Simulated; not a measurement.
# Lattice dynamics of GeF2 monolayer (1T), part 2 of 3

How does GeF2 monolayer (1T) vibrate, and is this structure a minimum?

DFT PBEsol, scalar-relativistic, plane waves, PAW.

So far. Step 4 (Relaxing to small forces for the phonons): The largest force component left is 0.026 meV/Å, within the tolerances set.

### 5. Linear response at the zone centre

The zone centre comes first: it holds the modes that light can see, as far as symmetry allows. The response to a homogeneous field gives the Born charges and the dielectric tensor, and its change with displacement the Raman tensors.

input.yaml reads:

```yaml
crystal:
  lattice:
    - [3.5372703465, 0.0, 0.0]
    - [-1.7686351732, 3.0633659801, 0.0]
    - [0.0, 0.0, 27.6]
  atoms:
    - { symbol: Ge, position: [0.0, 0.0, 0.3623188406] }
    - { symbol: F, position: [0.3333333333, 0.6666666667, 0.3974714677] }
    - { symbol: F, position: [0.6666666667, 0.3333333333, 0.3271662134] }
  periodic: [true, true, false]
kpoints:
  mp_grid: { grid: [12, 12, 1] }
hamiltonian:
  xc: pbesol
scf:
  occupations: { method: fixed }
output:
  eigenvalues: true
phonons:
  method: dfpt
  dielectric: true
  raman: true
```

On the command line:

```bash
> dft run input.yaml --threads 8 --pin off --max-ram 14336MiB --backend cpu --events-out ev --progress --plain --runs-dir out
```

Numbers of over 12 decimals in the logs are rounded to 6 here.

The log of the run:

```text
Warning: phonons.dielectric: true without phonons.rigid_motions: the static dielectric tensor ε⁰ will be withheld (ε∞, Z* and the rows of modes are given); for a crystal or a slab, whose only rigid motions are the translations, set phonons.rigid_motions: translations
Warning: crystal.symmetry: narrowed to the stabiliser of the run's FFT grids — unitary ops 12 → 6. A phonons.method: dfpt run fills in the rows of the dynamical matrix that it does not solve by its symmetry operations, which is exact only for operations that map its FFT grids onto themselves: filled in by any other, the frequencies could depend on the order in which like atoms are typed, or, by more than the grids' own error, on where the crystal sits among the grids' points. Excluded: 6 operations. The run can therefore solve more perturbations, solve them on more k-points, or both, and cost more. [rest of the remark cut]
[...]
Crystal: 3 atoms, lattice volume = 299.072 Å³
Basis set: ecut = 420 eV, 5787 PW (Γ), exchange–correlation on 48×48×384 points (8 copies of the dense FFT grid, shifted against one another)
Bands: 18, of which v1, the nominal top of the filled ones, is band 14 counted from 1 (13 counted from 0)
Symmetry: 12 space group operations
k-points: 43 of 144 (irreducible under 2 space group operations, time reversal used)
[...]
SCF iter   1: F=—  HF=-5854.238897 eV  |F-HF|=—  |Δ(HF+E_count)|=         —  Δρ=3.43e-3  dr2=2.72e-2  ethr=1.77e-3  ⟨swp⟩=5.4  Hψ=3538  notcnv=0  defer=83
[...]
SCF iter   8: F=-5854.238061 eV  HF=-5854.238061 eV  |F-HF|=1.27e-11  |Δ(HF+E_count)|=  2.51e-10  Δρ=1.19e-7  dr2=2.93e-11  ethr=1.00e-12  ⟨swp⟩=20.1  Hψ=7165  notcnv=0
SCF 1 converged in 8 iterations: F = -5854.238061 eV  dr2 = 2.93e-11
[...]
DFPT response loops at Γ: preconditioner auto → none (the input reference at scf.mixing.eps_inf says where Resta's filter doesn't serve); β = 0.50; Broyden in place of MSR1
── the response to a field inside a basis, on 12×12×1 k-points: an SCF that follows is theirs, and a resumed run solves both again ──
Bands: 15, of which v1, the nominal top of the filled ones, is band 14 counted from 1 (13 counted from 0)
k-points: 42 of 144 (irreducible under 2 space group operations, time reversal used)
[...]
Eigensolver: Dense (42 Hₖ)
SCF iter   1: F=—  HF=-5854.236861 eV  |F-HF|=—  |Δ(HF+E_count)|=         —  Δρ=1.83e-4  dr2=2.17e-5  ethr=1.00e-1
[...]
SCF iter   6: F=-5854.236858 eV  HF=-5854.236858 eV  |F-HF|=3.73e-11  |Δ(HF+E_count)|=  4.70e-10  Δρ=1.71e-7  dr2=3.24e-11  ethr=6.50e-12
SCF 1 converged in 6 iterations: F = -5854.236858 eV  dr2 = 3.24e-11
[...]
SCF converged after 8 iterations
Free energy (F): -5854.238061 eV
[...]
Internal energy: -5854.238061 eV  (E = F + TS)
E sigma→0 (E₀):  -5854.238061 eV
Fermi energy:    -6.676047 eV
[...]
--- Band table (eV; the first three rows and the last of 43) ---
  k-point 0: bands = [... 10 lower, -10.3534, -10.3534, -9.7119, -8.7788, -4.1549, -0.3044, -0.2808, -0.2808]
  k-point 1: bands = [... 10 lower, -10.2992, -10.2387, -9.6685, -8.5947, -4.0179, -0.6432 (-0.6433°), -0.2220, -0.0769]
  k-point 2: bands = [... 10 lower, -10.2963, -10.1325, -9.6111, -8.1727, -3.6583, -1.1320 (-1.1320°), -0.0658, 0.2457]
  k-point 42: bands = [... 10 lower, -10.5879, -9.8458, -9.6249, -6.8915, -2.0407, -1.6357, -0.1319, 2.4778]
  ° read free of the cell's end (the report's vacuum.weakly_bound_levels)
--- Phonons (Γ-DFPT): 6 representative perturbations + reference, on 43 of 144 k-points (Σ response iterations 25) ---
  ASR residual: 1.097e-4 → 0.000e0 eV/Å²; symmetrization residual: 4.542e-6 eV/Å²
  The last average, over the group as it would stand without the narrowing to the FFT grids, took up to 5.637e-6 eV/Å² of the zone centre's force constants
  ASR residual per site (eV/Å²): 1.10e-4 8.04e-5 7.78e-5
  Γ frequencies (cm⁻¹): -163.60 -163.60 0.00 0.00 0.00 222.10 222.10 261.11 291.50
  ε∞ (high-frequency dielectric tensor):
        1.427090    -0.000000     0.000000
       -0.000000     1.427090    -0.000000
        0.000000    -0.000000     1.093640
  α∞ (the layer's polarisability for a field applied outside it; Å, Gaussian; ε∞ is over the cell's 27.600 Å):
        0.938035    -0.000000     0.000000
       -0.000000     0.938035    -0.000000
        0.000000    -0.000000     0.205664
  ε⁰ (static dielectric tensor): not given — the deck does not say what the cell's rigid motions are, and on a molecule in a box or a wire the rigid rotations would enter the sum over the modes at Γ. For a crystal or a slab, whose only rigid motions are the translations, set phonons.rigid_motions: translations.
  Born effective charges Z* (e; rows j = field, columns β = displacement):
    site 0:
         4.05128   -0.00000    0.00000
        -0.00000    4.05128   -0.00000
        -0.00000    0.00000    0.59094
    site 1:
        -2.02564    0.00000   -0.00000
         0.00000   -2.02564    0.00000
         0.00000   -0.00000   -0.29547
    site 2:
        -2.02564    0.00000   -0.00000
         0.00000   -2.02564    0.00000
         0.00000   -0.00000   -0.29547
  Z* charge neutrality: 4.389e-5 e pre-enforcement
  k-mesh period / interband length: 27.6 Å / 0.73 Å = 37.92 at k = (0.0833, 0.1667, 0.0000), direct gap 4.515 eV — 14 or more, which is no proof of convergence; an axis of the mesh has one division: compare the results on two meshes, or along an axis of vacuum in a longer cell
  Raman tensors (in the event stream and the table raman_tensors.tsv): an entry may err by 1.8e-2 Å², one of the second-order susceptibility by 5.9e-21 pm/V (basis, points and sum rule); their sum over the sites missed zero by 4.441e-16 Å² ahead of its enforcement
  optical modes at Γ without the LO–TO term, one row a degenerate level:
      ω (cm⁻¹)  modes    IR ((D/Å)²/amu)  static Raman (Å⁴/amu)  depolarisation
       -163.60      2            30.3580                 0.0000               —
        222.10      2             0.0000                 2.7616           0.750
        261.11      1             0.0000                 9.3397           0.074
        291.50      1             0.3230                 0.0000               —
```

Wall time 57 s (8 threads of Intel Xeon 6975P-C (Granite Rapids), shared host); peak memory 3 GiB.

Numbers from this step:

```yaml
sum_rule_residual_before_enforcement: 1.10e-4 eV/Å²
miss_of_the_charge_sum_rule: 4.39e-5 e
point_group: -3m
highest_optical_mode_at_the_zone_centre_no_lo_to_term: 291.5 cm⁻¹
lowest_optical_zone_centre_mode: -163.6 cm⁻¹
largest_born_charge_third_of_the_trace: 2.898 e
```

Without the LO-TO term. Patterns of degenerate modes are one choice out of their space. The modes at Γ (shares of kinetic energy by element, %) (negative means imaginary):

| mode | frequency (cm⁻¹) | symmetry | Ge % | F % |
| --- | --- | --- | --- | --- |
| 1 | -163.6 | Eu | 34 | 66 |
| 2 | -163.6 | Eu | 34 | 66 |
| 3 | 0.0 | acoustic | 66 | 34 |
| 4 | 0.0 | acoustic | 66 | 34 |
| 5 | 0.0 | acoustic | 66 | 34 |
| 6 | 222.1 | Eg | 0 | 100 |
| 7 | 222.1 | Eg | 0 | 100 |
| 8 | 261.1 | A1g | 0 | 100 |
| 9 | 291.5 | A2u | 34 | 66 |

Displacements in mode 2 (-163.6 cm⁻¹), the largest set to 1:
```
Ge1  0.00  0.52  0.00
F2   0.00 -1.00  0.00
F3   0.00 -1.00  0.00
```

Displacements in mode 9 (291.5 cm⁻¹), the largest set to 1:
```
Ge1  0.00  0.00  0.52
F2   0.00  0.00 -1.00
F3   0.00  0.00 -1.00
```

High-frequency dielectric tensor, averaged over the cell of height 27.6 Å or as lengthened by the program, vacuum included. Tensor:

|  | x | y | z |
| --- | --- | --- | --- |
| x | 1.427 | 0 | 0 |
| y | 0 | 1.427 | 0 |
| z | 0 | 0 | 1.094 |

Born charge (rows field, columns displacement) (e), principal values of the symmetric part by kind of site:

| atom | atoms with these values | low | middle | high | mean |
| --- | --- | --- | --- | --- | --- |
| Ge1 | 1 | 0.59 | 4.05 | 4.05 | 2.90 |
| F2 | 2 | -2.03 | -2.03 | -0.30 | -1.45 |

In full for Ge1:

```
4.05 0.00 0.00
0.00 4.05 0.00
0.00 0.00 0.59
```

Transverse modes; imaginary modes are left out. Lines of the infrared spectrum (strongest = 100):

| position (cm⁻¹) | label | relative intensity |
| --- | --- | --- |
| 222 | Eg | 0.0 |
| 261 | A1g | 0.0 |
| 292 | A2u | 100 |

Activity x (w_L - w)^4 (n + 1)/w, 532 nm, 300 K; imaginary modes are left out. Lines of the Raman spectrum (strongest = 100):

| position (cm⁻¹) | label | relative intensity |
| --- | --- | --- |
| 222 | Eg | 38 |
| 261 | A1g | 100 |
| 292 | A2u | 0.0 |

Before it was imposed, the acoustic sum rule was missed by 1.1e-4 eV/Å² and the charge sum rule by 4.4e-5 e. Small misses are needed for a sound result but don't prove that mesh and cutoff are converged. The lowest optical mode is imaginary, 163.6i cm⁻¹, so the energy falls along it.

### 6. The dispersion

Stability and thermal properties need the whole zone. Linear response on a 6×6×1 q mesh gives force constants as far as a supercell of that size would, and the tensors from the zone-centre run are typed in so that the long-range dipole term is interpolated apart.

input.yaml, the sections that differ from step 5:

```yaml
phonons:
  method: dfpt
  qmesh: [6, 6, 1]
  temperatures: { t_max: 1000, t_step: 50 }
  qpath:
    path:
      - [0.0, 0.0, 0.0]
      - [0.5, 0.0, 0.0]
      - [0.33333333, 0.33333333, 0.0]
      - [0.0, 0.0, 0.0]
    npoints: 10
  isolated: true
  non_analytic_term:
    high_frequency_dielectric_tensor: [[1.4271, 0.0, 0.0], [0.0, 1.4271, 0.0], [0.0, 0.0, 1.0936]]
    born_effective_charges:
      - { species: Ge, tensor: [[4.0513, 0.0, 0.0], [0.0, 4.0513, 0.0], [0.0, 0.0, 0.5909]] }
      - { species: F, tensor: [[-2.0256, 0.0, 0.0], [0.0, -2.0256, 0.0], [0.0, 0.0, -0.2955]] }
      - { species: F, tensor: [[-2.0256, 0.0, 0.0], [0.0, -2.0256, 0.0], [0.0, 0.0, -0.2955]] }
    source: "zone-centre run at this cell"
# crystal, kpoints, hamiltonian, scf, output: as in step 5
```

The log of the run:

```text
Warning: phonons: the dynamical matrix that this run interpolates holds no multipole term above the dipole-dipole one, and a site of this crystal is no centre of inversion, so its interpolated transverse optical and acoustic branches and sound speeds can stay off near Gamma, and the density of states and the thermodynamics with them. What a run solves at a wave vector of phonons.qpoints, Gamma apart, where the deck admits one, is free of this, and under fd what a larger phonons.supercell samples
[...]
Crystal: 3 atoms, lattice volume = 299.072 Å³
Basis set: ecut = 420 eV, 5787 PW (Γ), exchange–correlation on 48×48×384 points (8 copies of the dense FFT grid, shifted against one another)
Bands: 18, of which v1, the nominal top of the filled ones, is band 14 counted from 1 (13 counted from 0)
Symmetry: 12 space group operations
k-points: 19 of 144 (irreducible under 6 space group operations, time reversal used)
[...]
SCF iter   1: F=—  HF=-5854.238959 eV  |F-HF|=—  |Δ(HF+E_count)|=         —  Δρ=3.44e-3  dr2=2.74e-2  ethr=1.77e-3  ⟨swp⟩=5.3  Hψ=1566  notcnv=0  defer=37
[...]
SCF iter   9: F=-5854.238061 eV  HF=-5854.238061 eV  |F-HF|=2.18e-11  |Δ(HF+E_count)|=  5.18e-11  Δρ=6.24e-8  dr2=2.88e-12  ethr=1.00e-12  ⟨swp⟩=16.7  Hψ=3064  notcnv=0
SCF 1 converged in 9 iterations: F = -5854.238061 eV  dr2 = 2.88e-12
[...]
NSCF: frozen V_eff on 19 k-points
[...]
DFPT response loops at q = (0, 0, 0) (fractional): preconditioner auto → none (the input reference at scf.mixing.eps_inf says where Resta's filter doesn't serve); β = 0.50; Broyden in place of MSR1
[...]
SCF converged after 9 iterations
Free energy (F): -5854.238061 eV
[...]
Internal energy: -5854.238061 eV  (E = F + TS)
E sigma→0 (E₀):  -5854.238061 eV
Fermi energy:    -6.676055 eV
[...]
--- Band table (eV; the first three rows and the last of 19) ---
  k-point 0: bands = [... 10 lower, -10.3534, -10.3534, -9.7119, -8.7788, -4.1549, -0.3043, -0.2808, -0.2808]
  k-point 1: bands = [... 10 lower, -10.2992, -10.2387, -9.6685, -8.5947, -4.0179, -0.6432 (-0.6433°), -0.2220, -0.0768]
  k-point 2: bands = [... 10 lower, -10.2963, -10.1325, -9.6111, -8.1727, -3.6583, -1.1321 (-1.1321°), -0.0658, 0.2458]
  k-point 18: bands = [... 10 lower, -10.8014, -9.6934, -9.6934, -6.6761, -1.6019, -0.9976, -0.9976, 3.7221]
  ° read free of the cell's end (the report's vacuum.weakly_bound_levels)
--- Phonons (Γ-DFPT): 6 representative perturbations + reference (Σ response iterations 23) ---
  ASR residual: 2.206e-5 → 0.000e0 eV/Å²; symmetrization residual: 4.300e-6 eV/Å²
[...]
ASR residual per site (eV/Å²): 1.53e-5 1.27e-5 2.21e-5
  Γ frequencies (cm⁻¹): -163.60 -163.60 0.00 0.00 0.00 222.10 222.10 261.11 291.50
--- Phonons (arbitrary-q DFPT): 7 irreducible q on the 6×6×1 mesh ---
  q = [0.0000, 0.0000, 0.0000] (star 1, of the zone-centre solve; hermiticity 1.10e-6, symmetrization 2.00e-10, taken by the last average 7.30e-7): -163.60 -163.60 -0.00 -0.00 0.00 222.10 222.10 261.11 291.50
  q = [0.0000, 0.1667, 0.0000] (star 6, 9 solved perturbations on 78 of 144 k-point pairs; hermiticity 5.28e-7, symmetrization 4.57e-9, taken by the last average 3.89e-7): -172.09 -16.46 45.75 78.78 176.99 208.30 248.58 264.66 341.12
[...]
q = [0.1667, 0.1667, 0.0000] (star 6, 6 solved perturbations in 666 linear systems a pass and spin channel, the states on 144 of 144 k-point pairs; hermiticity 5.52e-7, symmetrization 1.52e-10, taken by the last average 5.12e-7): -189.77 -52.22 76.00 119.03 123.40 166.01 240.23 252.33 350.36
[...]
sum rule: each row above includes the acoustic sum rule's correction from the zone centre's row sums; it moved no ω² by more than (0.56 cm⁻¹)²
  mesh force constants: q→R imaginary residual 2.40e-16; ASR residual 2.206e-5 → 0.000e0 eV/Å²; symmetrization residual 4.441e-15 eV/Å²
  interpolated dispersion: 31 rows × 9 modes
  density of states and harmonic sums: on the 24×24×1 q-mesh, interpolated from the force constants of a 6×6×1 supercell (with the dipole–dipole term of supplied tensors)
  largest difference from the sums on the solved wave vectors: F 2.85e-2 eV, S 3.80e-5 and C_V 9.41e-6 eV/K
  zero-point energy: 0.080575 eV/cell   skipped modes (ω ≤ 0): 127, of them read as no rigid motion or as one in doubt: 124 (2.024e0 modes/cell left out, lowest -207.37 cm⁻¹)   left out of the sums: 2.26e-1 of the cell's modes: C_V's classical limit lies that fraction below 3 k_B per atom; for a crystal, a wire or a layer, F and S can be off by more, and a phonons.interpolated_qmesh denser along its periods is the remedy for the sampling
```

Wall time 2.3 min (8 threads); peak memory 2.2 GiB; 17 min of CPU time.

Numbers from this step:

```
sum-rule residual before enforcement                    : 2.21e-5 eV/Å²
lowest frequency on the path                            : -207.4 cm⁻¹
highest frequency on the path or at a solved wavevector : 355.5 cm⁻¹
lowest mode on the q mesh (acoustic modes at Γ apart)   : -207.4 cm⁻¹
```

Frequencies (cm⁻¹) solved at each irreducible wavevector; negative means imaginary. Frequencies by wavevector, by row:

| q in reciprocal lattice units | star | mode 1 | mode 2 | mode 3 | mode 4 | mode 5 | mode 6 | mode 7 | mode 8 | mode 9 |
| --- | --- | --- | --- | --- | --- | --- | --- | --- | --- | --- |
| 0 0 0 | 1 | -163.6 | -163.6 | 0 | 0 | 0 | 222.1 | 222.1 | 261.1 | 291.5 |
| 0 0.1667 0 | 6 | -172.1 | -16.5 | 45.8 | 78.8 | 177 | 208.3 | 248.6 | 264.7 | 341.1 |
| 0 0.3333 0 | 6 | -193.4 | -133.9 | 65.3 | 84.8 | 136.2 | 181 | 225.9 | 261.7 | 349.9 |
| 0 -0.5 0 | 3 | -207.4 | -205.7 | 58.1 | 103.7 | 153.3 | 165.8 | 204.6 | 279.8 | 339.4 |
| 0.1667 0.1667 0 | 6 | -189.8 | -52.2 | 76 | 119 | 123.4 | 166 | 240.2 | 252.3 | 350.4 |
| 0.1667 0.3333 0 | 12 | -204.3 | -151.3 | 60.3 | 119.9 | 134.5 | 148.6 | 214.1 | 261.1 | 341.1 |
| 0.3333 0.3333 0 | 2 | -193.7 | -94.5 | -94.5 | 66.6 | 151.6 | 151.6 | 229.9 | 229.9 | 337.9 |

(Continued in part 3 of 3.)

[Logs are printed without paths, hosts, clocks, repeated set-up lines and the standing remarks that a program may print on its own settings, such as how far it seeks lower states.]

[Hosts, paths, dates, database ids (printed as entryN), source tags and the programs' standing remarks are cut or masked in the printed files.]
